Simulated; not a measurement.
**Random diamond-structure alloy of Si and Ge: how far the smearing width must go**

A convergence test: the same geometry at several values of the smearing width.

Main program and level: unnamed code; Kohn-Sham DFT, PBE, PAW set soft_1, plane waves.

**1. Starting point**

The cell holds 64 atoms: 33 Si and 31 Ge. Cell: a = 11.082 Å, b = 11.082 Å, c = 11.082 Å, α = 90.0°, β = 90.0°, γ = 90.0°. Diamond-structure Si, 2 x 2 x 2 conventional cells, 31 of 64 Si sites given to Ge at random (x = 0.484), lattice by Vegard's rule (a = 5.541 A); minimised with a classical potential.

**2. Script and output**

The structure comes from a classical simulation and is read from a file. Only Γ is sampled; the cell is 11.0 Å or more across in its periodic directions. The PAW files are read from a folder beside the script (unnamed code's set soft_1), and the density starts from superposed atoms. The narrowest smearing is the reference; the free energy moves with the width through its entropy term.

Input file POSCAR:

```
Si33Ge31
1.0
  11.0820 0.0000 0.0000
  0.0000 11.0820 0.0000
  0.0000 0.0000 11.0820
Ge Si
31 33
Direct
  0.12489 0.36970 0.37452
  0.00275 0.00123 0.49943
  0.99950 0.24914 0.75061
  0.24863 0.99862 0.74895
  0.37408 0.12431 0.87846
  0.37199 0.37383 0.62461
  0.00052 0.49784 0.99823
  0.12610 0.62714 0.12278
  0.99975 0.75448 0.24911
  0.25137 0.49834 0.24883
  0.37530 0.62709 0.37622
  0.37345 0.87782 0.12353
  0.99828 0.49744 0.50123
  0.12773 0.62565 0.62536
  0.00114 0.75214 0.75278
  0.37269 0.62604 0.87510
  0.62656 0.12267 0.12376
  0.49902 0.24935 0.25185
  0.87365 0.12590 0.37284
  0.87372 0.37204 0.12583
  0.62650 0.12269 0.62276
  0.50019 0.24898 0.75026
  0.62882 0.37470 0.87529
  0.50087 0.50025 0.00313
  0.50298 0.75191 0.24919
  0.87251 0.62424 0.37303
  0.50290 0.49956 0.50067
  0.50167 0.75259 0.74878
  0.87113 0.62550 0.87535
  0.74636 0.75136 0.50028
  0.87379 0.87766 0.62700
  0.99986 0.00077 0.00114
  0.12467 0.12414 0.12452
  0.00099 0.24667 0.24730
  0.24860 0.00279 0.25047
  0.37333 0.12268 0.37630
  0.24792 0.25008 0.00258
  0.37433 0.37226 0.12411
  0.12609 0.12637 0.62441
  0.12756 0.37308 0.87517
  0.25019 0.24542 0.49972
  0.12849 0.87665 0.37449
  0.24855 0.75349 0.99813
  0.12395 0.87723 0.87864
  0.24865 0.49799 0.75180
  0.25059 0.75373 0.49964
  0.37564 0.87598 0.62169
  0.50168 0.99856 0.99869
  0.62739 0.37468 0.37471
  0.75006 0.99739 0.24962
  0.75250 0.24661 0.99849
  0.49845 0.99898 0.49754
  0.75001 0.00089 0.75421
  0.87546 0.12252 0.87687
  0.75016 0.25220 0.49916
  0.87159 0.37385 0.62601
  0.62837 0.62595 0.12562
  0.62453 0.87892 0.37464
  0.74717 0.49861 0.24885
  0.74832 0.75261 0.00196
  0.87337 0.87787 0.12287
  0.62610 0.62410 0.62689
  0.62669 0.87664 0.87673
  0.74993 0.50009 0.74725
```

Input file converge.py:

```python
import time
import warnings
import numpy as np
from ase.io import read
import dft as az

warnings.simplefilter("ignore", az.DeckWarning)
atoms = read("POSCAR")
print(atoms.get_chemical_formula(), "-", len(atoms), "atoms; cell", atoms.cell.cellpar().round(3))

base = (
    az.Crystal.from_ase(atoms)
    .calculation()
    .functional("pbe")
    .pseudopotentials("paw", paw={"folder": "./paw"}, xc_functional="pbe")
    .basis(420)
    .kpoints(1, 1, 1)
    .forces()
    .band_table()
)

def gap_of(report):
    e = np.concatenate(report["eigenvalues_ev"]); f = np.concatenate(report["occupations"])
    f = f / f.max()  # a half-filled level counts on both sides, so the gap is then zero
    return e[f > 0.3].max(), e[f < 0.7].min()

rows = []
for width in [0.5, 0.3, 0.2, 0.1, 0.05, 0.02]:
    start = time.time()
    try:
        r = base.occupations("gaussian", width=width).run(threads=4).report
    except az.DftError as error:
        print(width, 'failed:', str(error)[:110])
        continue
    homo, lumo = gap_of(r)
    rows.append((width, r['free_energy_ev'] / len(atoms), np.array(r['forces_ev_ang']), max(lumo - homo, 0), np.nan, r['n_iterations'], time.time() - start))
    print(width, f"F = {r['free_energy_ev']:.4f} eV, {r['n_iterations']} iterations, {time.time() - start:.0f} s", flush=True)

ref = rows[-1]
scale = np.sqrt(np.mean(ref[2] ** 2))
print(f"r.m.s. force of the reference: {scale:.3f} eV/A")
print("   width  dE (meV/atom)  dF rms (meV/A)  dF (%)  gap (eV)  iter  time (s)")
for name, e, f, gap, p, n, t in rows:
    df = np.sqrt(np.mean((f - ref[2]) ** 2))
    print(f"{str(name):>8s} {1000 * (e - ref[1]):14.2f} {1000 * df:15.2f} {100 * df / scale:7.2f} {gap:9.3f} {n:5d} {t:9.1f}")
```

Run with:

```sh
> python converge.py
```

Log:

```text
Ge31Si33 - 64 atoms; cell [11.082 11.082 11.082 90.    90.    90.   ]
0.5 F = -154118.0190 eV, 10 iterations, 13 s
0.3 F = -154117.4772 eV, 10 iterations, 12 s
0.2 F = -154117.3572 eV, 10 iterations, 11 s
0.1 F = -154117.3298 eV, 10 iterations, 11 s
0.05 F = -154117.3297 eV, 10 iterations, 12 s
0.02 F = -154117.3297 eV, 10 iterations, 12 s
r.m.s. force of the reference: 0.057 eV/A
   width  dE (meV/atom)  dF rms (meV/A)  dF (%)  gap (eV)  iter  time (s)
     0.5         -10.77           43.76   76.18     0.449    10      13.3
     0.3          -2.30           29.72   51.75     0.441    10      11.5
     0.2          -0.43           13.56   23.60     0.433    10      11.3
     0.1          -0.00            0.29    0.50     0.425    10      11.3
    0.05          -0.00            0.00    0.00     0.424    10      11.9
    0.02           0.00            0.00    0.00     0.424    10      12.0
```

Run time: 72 s. Hardware: 4 threads of Arm Neoverse V2, shared host; peak memory 1.7 GiB; 4.5 min of CPU time.

**3. What came out**

```
reference run                           : 0.02, 12 s
r.m.s. force component of the reference : 0.0574 eV/Å
largest r.m.s. force difference         : 43.8 meV/Å (0.5)
smallest r.m.s. force difference        : 0.00250 meV/Å (0.05)
energy differences                      : -10.8 to 0 meV/atom
```

What this shows: Widths up to 0.1 eV keep the forces within 1 % of those at the narrowest. That holds here because a gap keeps the occupations nearly whole; it need not in a metal. The k-sampling is coarse for a crystal this narrow and wasn't tested: gaps can be off by tenths of an eV or more and small forces by their own size; differences on the same mesh are the more reliable part, a hybrid's apart.

[Logs are printed without paths, hosts, clocks, repeated set-up lines and the standing remarks that a program may print on its own settings, such as how far it seeks lower states.]

[Hosts, paths, dates, database ids (printed as entryN), source tags and the programs' standing remarks are cut or masked in the printed files.]

[Scripts of this kind were picked in part by their result: those with far moves, changed bonds, near-zero gaps or large misses at database cells are mostly left out.]
